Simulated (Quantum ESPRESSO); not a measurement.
# NaCl, rock salt type, strained in the (001) plane, stepped through biaxial strain in the plane, part 3 of 6

Wanted: a table for NaCl, rock salt type, strained in the (001) plane against biaxial strain in the plane, and what can be fitted to it.

Quantum ESPRESSO 7.5; plane-wave DFT, PBE, GBRV ultrasoft pseudopotentials.

So far. Step 2 (Relaxing cell and ions of the reference):  The last row is no step: it is a fresh SCF in the final cell with a new plane-wave basis, +0 meV from the row before. Step 3 (Relaxing cell and ions, -4 %):  The last row is no step: it is a fresh SCF in the final cell with a new plane-wave basis, -0 meV from the row before.

## Step 5: Complex band structure, -4 %

Level of this step: complex band structure by pwcond; plane-wave DFT, PBE, GBRV ultrasoft pseudopotentials (Quantum ESPRESSO).

pwcond with ikind = 0 solves for the decaying states at each energy.

m0.cbs.in

```
&inputcond
  outdir = './out'
  prefixl = 'm0.scf'
  band_file = 'm0.cbs'
  ikind = 0
  ewind = 4.0
  epsproj = 1e-05
  nz1 = 7
  energy0 = 7.5
  denergy = -0.15
/
3
  0.00000000 0.00000000 1.00000000
  0.50000000 0.00000000 1.00000000
  0.50000000 0.50000000 1.00000000
58
```

The run is started by

```sh
$ OMP_NUM_THREADS=1 mpirun -n 4 pwcond.x -in m0.cbs.in > m0.cbs.out
```

What it wrote:

```text
[banner, memory and clock lines left out]
Program PWCOND v.7.5 starts

          URL

     ./out/m0.scf.save/

     IMPORTANT: XC functional enforced from input :
     Exchange-correlation= PBE
                           (   1   4   3   4   0   0   0)
     Any further DFT definition will be discarded
     Please, verify this is what you really want

     negative rho (up, down):  3.034E-02 0.000E+00
     Reading collected, re-writing distributed wavefunctions

===== INPUT FILE containing the left lead =====

     GEOMETRY:

     lattice parameter (alat)  =       7.3122  a.u.
     the volume                =     588.3296 (a.u.)^3
     the cross section         =      53.4678 (a.u.)^2
     l of the unit cell        =       1.5048 (alat)
     number of atoms/cell      =            4
     number of atomic types    =            2

     crystal axes: (cart. coord. in units of alat)
               a(1) = (  1.0000  0.0000  0.0000 )
               a(2) = (  0.0000  1.0000  0.0000 )
               a(3) = (  0.0000  0.0000  1.5048 )

   Cartesian axes

     site n.     atom                  positions (alat units)
          1        Na     tau(  1)=(  0.0000  0.0000  1.5048  )
          2        Cl     tau(  2)=(  0.5000  0.5000  1.5048  )
          3        Na     tau(  3)=(  0.5000  0.5000  0.7524  )
          4        Cl     tau(  4)=(  0.0000  0.0000  0.7524  )

     nr1s                      =           30
     nr2s                      =           30
     nr3s                      =           45
     nr1sx                     =           30
     nr2sx                     =           30
     nr3sx                     =           45
     nr1                       =           36
     nr2                       =           36
     nr3                       =           50
     nr1x                      =           36
     nr2x                      =           36
     nr3x                      =           50

 _______________________________
  Radii of nonlocal spheres:

     type       ibeta     ang. mom.          radius (alat units)
       Na         1         0                    0.2760
       Na         2         0                    0.2760
       Na         3         1                    0.2760
       Na         4         1                    0.2760
       Na         5         2                    0.2760
       Cl         1         0                    0.1786
       Cl         2         0                    0.1786
       Cl         3         1                    0.1786
       Cl         4         1                    0.1786
       Cl         5         2                    0.1786
       Cl         6         2                    0.1786
----- General information -----

----- Complex band structure calculation -----

     nrx                       =           30
     nry                       =           30
     nz1                       =            7

[...]
57        2       5        2        5   taunew(  57)=(  0.0000  0.0000  0.7524)
       58        2       6        2        1   taunew(  58)=(  0.0000  0.0000  0.7524)
       59        2       6        2        2   taunew(  59)=(  0.0000  0.0000  0.7524)
       60        2       6        2        3   taunew(  60)=(  0.0000  0.0000  0.7524)
       61        2       6        2        4   taunew(  61)=(  0.0000  0.0000  0.7524)
       62        2       6        2        5   taunew(  62)=(  0.0000  0.0000  0.7524)
       63        1       1        0        1   taunew(  63)=(  0.0000  0.0000  1.5048)
       64        1       2        0        1   taunew(  64)=(  0.0000  0.0000  1.5048)
       65        1       3        1        1   taunew(  65)=(  0.0000  0.0000  1.5048)
       66        1       3        1        2   taunew(  66)=(  0.0000  0.0000  1.5048)
       67        1       3        1        3   taunew(  67)=(  0.0000  0.0000  1.5048)
       68        1       4        1        1   taunew(  68)=(  0.0000  0.0000  1.5048)
       69        1       4        1        2   taunew(  69)=(  0.0000  0.0000  1.5048)
       70        1       4        1        3   taunew(  70)=(  0.0000  0.0000  1.5048)
       71        1       5        2        1   taunew(  71)=(  0.0000  0.0000  1.5048)
       72        1       5        2        2   taunew(  72)=(  0.0000  0.0000  1.5048)
       73        1       5        2        3   taunew(  73)=(  0.0000  0.0000  1.5048)
       74        1       5        2        4   taunew(  74)=(  0.0000  0.0000  1.5048)
       75        1       5        2        5   taunew(  75)=(  0.0000  0.0000  1.5048)
       76        2       1        0        1   taunew(  76)=(  0.5000  0.5000  1.5048)
       77        2       2        0        1   taunew(  77)=(  0.5000  0.5000  1.5048)
       78        2       3        1        1   taunew(  78)=(  0.5000  0.5000  1.5048)
       79        2       3        1        2   taunew(  79)=(  0.5000  0.5000  1.5048)
       80        2       3        1        3   taunew(  80)=(  0.5000  0.5000  1.5048)
       81        2       4        1        1   taunew(  81)=(  0.5000  0.5000  1.5048)
       82        2       4        1        2   taunew(  82)=(  0.5000  0.5000  1.5048)
       83        2       4        1        3   taunew(  83)=(  0.5000  0.5000  1.5048)
       84        2       5        2        1   taunew(  84)=(  0.5000  0.5000  1.5048)
       85        2       5        2        2   taunew(  85)=(  0.5000  0.5000  1.5048)
       86        2       5        2        3   taunew(  86)=(  0.5000  0.5000  1.5048)
       87        2       5        2        4   taunew(  87)=(  0.5000  0.5000  1.5048)
       88        2       5        2        5   taunew(  88)=(  0.5000  0.5000  1.5048)
       89        2       6        2        1   taunew(  89)=(  0.5000  0.5000  1.5048)
       90        2       6        2        2   taunew(  90)=(  0.5000  0.5000  1.5048)
       91        2       6        2        3   taunew(  91)=(  0.5000  0.5000  1.5048)
       92        2       6        2        4   taunew(  92)=(  0.5000  0.5000  1.5048)
       93        2       6        2        5   taunew(  93)=(  0.5000  0.5000  1.5048)
 ngper, shell number =          177          27
 ngper, n2d =          177         107
---  E-Ef =    7.5000000  k =    0.0000000   0.0000000
---  ie =          1  ik =          1
[MPI's abort notice left out]

"abort". This may have caused other processes in the application to be
terminated by signals sent by prterun (as reported here).
```

Run time: 10 s. Hardware: 4 MPI ranks of Intel Xeon Platinum 8375C at 2.90GHz (Ice Lake), shared host; peak memory 0.27 GiB.

The run ended with an error.

## Step 6: Relaxing cell and ions, -3 %

m1.relax.in

```
&control
  prefix = 'm1.relax'
  outdir = './out'
  pseudo_dir = './pseudo'
  nstep = 40
  forc_conv_thr = 0.001
  calculation = 'vc-relax'
/
&system
  ibrav = 0
  nat = 4
  ntyp = 2
  ecutwfc = 50
  ecutrho = 250
  occupations = 'fixed'
/
&electrons
  conv_thr = 1e-10
  mixing_beta = 0.6
  electron_maxstep = 120
/
&ions
/
&cell
  cell_dofree = 'z'
  press_conv_thr = 0.3
/
ATOMIC_SPECIES
  Na  22.9898  na_pbe_v1.5.uspp.F.UPF
  Cl  35.4500  cl_pbe_v1.4.uspp.F.UPF
CELL_PARAMETERS angstrom
  3.90973960248000 0.00000000000000 0.00000000000000
  0.00000000000000 3.90973960248000 0.00000000000000
  0.00000000000000 0.00000000000000 5.70021677800000
ATOMIC_POSITIONS crystal
  Na  0.000000000000 0.000000000000 0.000000000000
  Cl  0.500000000000 0.500000000000 0.000000000000
  Na  0.500000000000 0.500000000000 0.500000000000
  Cl  0.000000000000 0.000000000000 0.500000000000
K_POINTS automatic
  6 6 6 0 0 0
```

The run is started by

```sh
$ OMP_NUM_THREADS=1 mpirun -n 4 pw.x -nk 4 -in m1.relax.in > m1.relax.out
```

What it wrote:

```text
[banner, memory and clock lines left out]
Program PWSCF v.7.5 starts
[...]
Message from routine setup:
[...]
number of electrons       =        32.00
     number of Kohn-Sham states=           16
     kinetic-energy cutoff     =      50.0000  Ry
     charge density cutoff     =     250.0000  Ry
[...]
number of k points=    40
[...]
Dense  grid:    39307 G-vectors     FFT dimensions: (  40,  40,  60)
[...]
negative rho (up, down):  2.961E-02 0.000E+00
     Starting wfcs are   18 randomized atomic wfcs
[...]
negative rho (up, down):  3.045E-02 0.000E+00
[...]
estimated scf accuracy    <       0.10425557 Ry
[...]
negative rho (up, down):  2.955E-02 0.000E+00
[...]
estimated scf accuracy    <       0.00924497 Ry
[...]
negative rho (up, down):  2.880E-02 0.000E+00
[...]
estimated scf accuracy    <       0.00085282 Ry
[...]
negative rho (up, down):  2.887E-02 0.000E+00
[...]
estimated scf accuracy    <       0.00020116 Ry
[...]
negative rho (up, down):  2.893E-02 0.000E+00
[...]
estimated scf accuracy    <       0.00002344 Ry
[...]
negative rho (up, down):  2.889E-02 0.000E+00
[...]
estimated scf accuracy    <       0.00001525 Ry
[...]
negative rho (up, down):  2.888E-02 0.000E+00
[...]
estimated scf accuracy    <       0.00000011 Ry
[...]
negative rho (up, down):  2.887E-02 0.000E+00
[...]
estimated scf accuracy    <          1.2E-09 Ry
[...]
negative rho (up, down):  2.887E-02 0.000E+00
[...]
estimated scf accuracy    <          2.4E-10 Ry
[...]
negative rho (up, down):  2.887E-02 0.000E+00
[...]
estimated scf accuracy    <          1.3E-10 Ry
[...]
negative rho (up, down):  2.887E-02 0.000E+00
[...]
highest occupied level (ev):     1.2325
!    total energy              =    -257.80524075 Ry
     estimated scf accuracy    <          1.7E-11 Ry
[...]
one-electron contribution =    -161.20058843 Ry
     hartree contribution      =      90.13646689 Ry
     xc contribution           =     -47.83232364 Ry
     ewald contribution        =    -138.90879557 Ry
     convergence has been achieved in  11 iterations
     negative rho (up, down):  2.887E-02 0.000E+00
[...]
Total force =     0.000000     Total SCF correction =     0.000000
[...]
negative rho (up, down):  2.887E-02 0.000E+00
[...]
negative rho (up, down):  2.887E-02 0.000E+00
[...]
negative rho (up, down):  2.887E-02 0.000E+00
[...]
estimated scf accuracy    <       0.00000020 Ry
[...]
negative rho (up, down):  2.887E-02 0.000E+00
[...]
estimated scf accuracy    <       0.00000002 Ry
[...]
negative rho (up, down):  2.887E-02 0.000E+00
[...]
estimated scf accuracy    <          9.9E-10 Ry
[...]
negative rho (up, down):  2.887E-02 0.000E+00
[...]
highest occupied level (ev):     1.2226
!    total energy              =    -257.80528003 Ry
     estimated scf accuracy    <          8.1E-11 Ry
[...]
one-electron contribution =    -161.30652465 Ry
     hartree contribution      =      90.17648472 Ry
     xc contribution           =     -47.83139149 Ry
     ewald contribution        =    -138.84384861 Ry
     convergence has been achieved in   4 iterations
     negative rho (up, down):  2.887E-02 0.000E+00
[...]
Total force =     0.000000     Total SCF correction =     0.000000
[...]
negative rho (up, down):  2.887E-02 0.000E+00
[...]
WARNING: bfgs curvature condition failed, Theta= 0.877
[...]
negative rho (up, down):  2.889E-02 0.000E+00
[...]
negative rho (up, down):  2.889E-02 0.000E+00
[...]
estimated scf accuracy    <       0.00000046 Ry
[...]
negative rho (up, down):  2.888E-02 0.000E+00
[...]
estimated scf accuracy    <       0.00000003 Ry
[...]
negative rho (up, down):  2.888E-02 0.000E+00
[...]
estimated scf accuracy    <          2.7E-09 Ry
[...]
negative rho (up, down):  2.888E-02 0.000E+00
[...]
estimated scf accuracy    <          1.8E-10 Ry
[...]
negative rho (up, down):  2.888E-02 0.000E+00
[...]
estimated scf accuracy    <          1.2E-11 Ry
[...]
negative rho (up, down):  2.888E-02 0.000E+00
[...]
highest occupied level (ev):     1.2079
!    total energy              =    -257.80533214 Ry
     estimated scf accuracy    <          9.0E-13 Ry
[...]
one-electron contribution =    -161.46565906 Ry
     hartree contribution      =      90.23667024 Ry
     xc contribution           =     -47.83000006 Ry
     ewald contribution        =    -138.74634326 Ry
     convergence has been achieved in   6 iterations
     negative rho (up, down):  2.888E-02 0.000E+00
[...]
Total force =     0.000000     Total SCF correction =     0.000000
[...]
negative rho (up, down):  2.888E-02 0.000E+00
[...]
negative rho (up, down):  2.890E-02 0.000E+00
[...]
negative rho (up, down):  2.890E-02 0.000E+00
[...]
estimated scf accuracy    <       0.00000108 Ry
[...]
negative rho (up, down):  2.890E-02 0.000E+00
[...]
estimated scf accuracy    <       0.00000009 Ry
[...]
negative rho (up, down):  2.890E-02 0.000E+00
[...]
estimated scf accuracy    <          7.8E-09 Ry
[...]
negative rho (up, down):  2.890E-02 0.000E+00
[...]
estimated scf accuracy    <          4.9E-10 Ry
[...]
negative rho (up, down):  2.890E-02 0.000E+00
[...]
estimated scf accuracy    <          3.8E-11 Ry
[...]
negative rho (up, down):  2.890E-02 0.000E+00
[...]
estimated scf accuracy    <          8.1E-12 Ry
[...]
negative rho (up, down):  2.890E-02 0.000E+00
[...]
estimated scf accuracy    <          1.4E-12 Ry
[...]
negative rho (up, down):  2.890E-02 0.000E+00
[...]
highest occupied level (ev):     1.1858
!    total energy              =    -257.80539543 Ry
     estimated scf accuracy    <          9.6E-15 Ry
[...]
one-electron contribution =    -161.70498857 Ry
     hartree contribution      =      90.32744602 Ry
     xc contribution           =     -47.82795595 Ry
     ewald contribution        =    -138.59989693 Ry
     convergence has been achieved in   8 iterations
     negative rho (up, down):  2.890E-02 0.000E+00
[...]
Total force =     0.000000     Total SCF correction =     0.000000
[...]
negative rho (up, down):  2.890E-02 0.000E+00
[...]
negative rho (up, down):  2.893E-02 0.000E+00
[...]
negative rho (up, down):  2.893E-02 0.000E+00
[...]
estimated scf accuracy    <       0.00000235 Ry
[...]
negative rho (up, down):  2.892E-02 0.000E+00
[...]
estimated scf accuracy    <       0.00000018 Ry
[...]
negative rho (up, down):  2.892E-02 0.000E+00
[...]
estimated scf accuracy    <       0.00000002 Ry
[...]
negative rho (up, down):  2.892E-02 0.000E+00
[...]
estimated scf accuracy    <          1.0E-09 Ry
[...]
negative rho (up, down):  2.893E-02 0.000E+00
[...]
estimated scf accuracy    <          8.1E-11 Ry
[...]
negative rho (up, down):  2.893E-02 0.000E+00
[...]
estimated scf accuracy    <          1.2E-11 Ry
[...]
negative rho (up, down):  2.893E-02 0.000E+00
[...]
estimated scf accuracy    <          2.3E-12 Ry
[...]
negative rho (up, down):  2.893E-02 0.000E+00
[...]
highest occupied level (ev):     1.1530
!    total energy              =    -257.80545826 Ry
     estimated scf accuracy    <          1.9E-14 Ry
[...]
one-electron contribution =    -162.06530315 Ry
     hartree contribution      =      90.46461764 Ry
     xc contribution           =     -47.82495989 Ry
     ewald contribution        =    -138.37981286 Ry
     convergence has been achieved in   8 iterations
     negative rho (up, down):  2.893E-02 0.000E+00
[...]
Total force =     0.000000     Total SCF correction =     0.000000
[...]
negative rho (up, down):  2.893E-02 0.000E+00
[...]
negative rho (up, down):  2.896E-02 0.000E+00
[...]
negative rho (up, down):  2.895E-02 0.000E+00
[...]
estimated scf accuracy    <       0.00000322 Ry
[...]
negative rho (up, down):  2.895E-02 0.000E+00
[...]
estimated scf accuracy    <       0.00000024 Ry
[...]
negative rho (up, down):  2.895E-02 0.000E+00
[...]
estimated scf accuracy    <       0.00000002 Ry
[...]
negative rho (up, down):  2.895E-02 0.000E+00
[...]
estimated scf accuracy    <          1.3E-09 Ry
[...]
negative rho (up, down):  2.895E-02 0.000E+00
[...]
estimated scf accuracy    <          1.1E-10 Ry
[...]
negative rho (up, down):  2.895E-02 0.000E+00
[...]
estimated scf accuracy    <          1.3E-11 Ry
[...]
negative rho (up, down):  2.895E-02 0.000E+00
[...]
estimated scf accuracy    <          2.7E-12 Ry
[...]
negative rho (up, down):  2.895E-02 0.000E+00
[...]
highest occupied level (ev):     1.1147
!    total energy              =    -257.80548559 Ry
     estimated scf accuracy    <          1.3E-14 Ry
[...]
one-electron contribution =    -162.49053397 Ry
     hartree contribution      =      90.62727378 Ry
     xc contribution           =     -47.82154875 Ry
     ewald contribution        =    -138.12067665 Ry
     convergence has been achieved in   8 iterations
     negative rho (up, down):  2.895E-02 0.000E+00
[...]
Total force =     0.000000     Total SCF correction =     0.000000
[...]
negative rho (up, down):  2.895E-02 0.000E+00
[...]
number of electrons       =        32.00
     number of Kohn-Sham states=           16
     kinetic-energy cutoff     =      50.0000  Ry
     charge density cutoff     =     250.0000  Ry
[...]
number of k points=    40
[...]
Dense  grid:    39923 G-vectors     FFT dimensions: (  40,  40,  60)
[...]
negative rho (up, down):  2.972E-02 0.000E+00
     Starting wfcs are   18 randomized atomic wfcs
[...]
negative rho (up, down):  3.034E-02 0.000E+00
[...]
estimated scf accuracy    <       0.09849898 Ry
[...]
negative rho (up, down):  2.949E-02 0.000E+00
[...]
estimated scf accuracy    <       0.00747458 Ry
[...]
negative rho (up, down):  2.887E-02 0.000E+00
[...]
estimated scf accuracy    <       0.00071426 Ry
[...]
negative rho (up, down):  2.893E-02 0.000E+00
[...]
estimated scf accuracy    <       0.00004627 Ry
[...]
negative rho (up, down):  2.899E-02 0.000E+00
[...]
estimated scf accuracy    <       0.00000537 Ry
[...]
negative rho (up, down):  2.896E-02 0.000E+00
[...]
estimated scf accuracy    <       0.00000433 Ry
[...]
negative rho (up, down):  2.896E-02 0.000E+00
[...]
estimated scf accuracy    <       0.00000004 Ry
[...]
negative rho (up, down):  2.895E-02 0.000E+00
[...]
estimated scf accuracy    <          5.8E-10 Ry
[...]
negative rho (up, down):  2.895E-02 0.000E+00
[...]
estimated scf accuracy    <          3.4E-10 Ry
[...]
negative rho (up, down):  2.895E-02 0.000E+00
[...]
estimated scf accuracy    <          1.2E-10 Ry
[...]
negative rho (up, down):  2.895E-02 0.000E+00
[...]
estimated scf accuracy    <          4.3E-12 Ry
[...]
negative rho (up, down):  2.895E-02 0.000E+00
[...]
highest occupied level (ev):     1.1147
!    total energy              =    -257.80551116 Ry
     estimated scf accuracy    <          1.0E-13 Ry
[...]
one-electron contribution =    -162.49061542 Ry
     hartree contribution      =      90.62735557 Ry
     xc contribution           =     -47.82157466 Ry
     ewald contribution        =    -138.12067664 Ry
     convergence has been achieved in  12 iterations
     negative rho (up, down):  2.895E-02 0.000E+00
[...]
Total force =     0.000000     Total SCF correction =     0.000000
[...]
negative rho (up, down):  2.895E-02 0.000E+00
[...]
```

Elapsed: 58 s, on 4 MPI ranks; peak memory 0.47 GiB.

Relaxation path:

```
step  energy less that of the first step (eV)  largest force (eV/Å)  volume (Å³)
   1                                   0.0000                0.0000        87.13
   2                                  -0.0005                0.0000        87.25
   3                                  -0.0012                0.0000        87.42
   4                                  -0.0021                0.0000        87.68
   5                                  -0.0030                0.0000        88.07
   6                                  -0.0033                0.0000        88.53
   7                                  -0.0037                0.0000        88.53
```

```
conventional cell, symmetrised  before  after  change
                         a (Å)   3.910  3.910  -0.0 %
                         b (Å)   3.910  3.910  -0.0 %
                         c (Å)   5.700  5.791  +1.6 %
              volume (Å³/atom)   21.78  22.13  +1.6 %
```

Final coordinates:

```cif
data_structure
_symmetry_space_group_name_H-M 'P 1'
_symmetry_Int_Tables_number 1
_cell_length_a 3.9097
_cell_length_b 3.9097
_cell_length_c 5.7913
_cell_angle_alpha 90.000
_cell_angle_beta 90.000
_cell_angle_gamma 90.000
_cell_volume 88.53
loop_
_atom_site_label
_atom_site_type_symbol
_atom_site_fract_x
_atom_site_fract_y
_atom_site_fract_z
_atom_site_occupancy
Na1 Na 0.00000 0.00000 0.00000 1
Cl2 Cl 0.50000 0.50000 0.00000 1
Na3 Na 0.50000 0.50000 0.50000 1
Cl4 Cl 0.00000 0.00000 0.50000 1
```

 The last row is no step: it is a fresh SCF in the final cell with a new plane-wave basis, -0 meV from the row before.

This step gave:

```
free energy                    : -3507.6227 eV
valence top, on the run's zero : 1.115 eV
```

(Part 3 of 6 ends here.)

[Logs are printed without paths, hosts, clocks, repeated set-up lines and the standing remarks that a program may print on its own settings, such as how far it seeks lower states.]

[Hosts, paths, dates, database ids (printed as entryN), source tags and the programs' standing remarks are cut or masked in the printed files.]

[Maps of the electrostatic potential energy from the unnamed code leave out the sawtooth potential of an applied field or a dipole correction, so their vacuum need not be flat; planar profiles and work functions include it.]
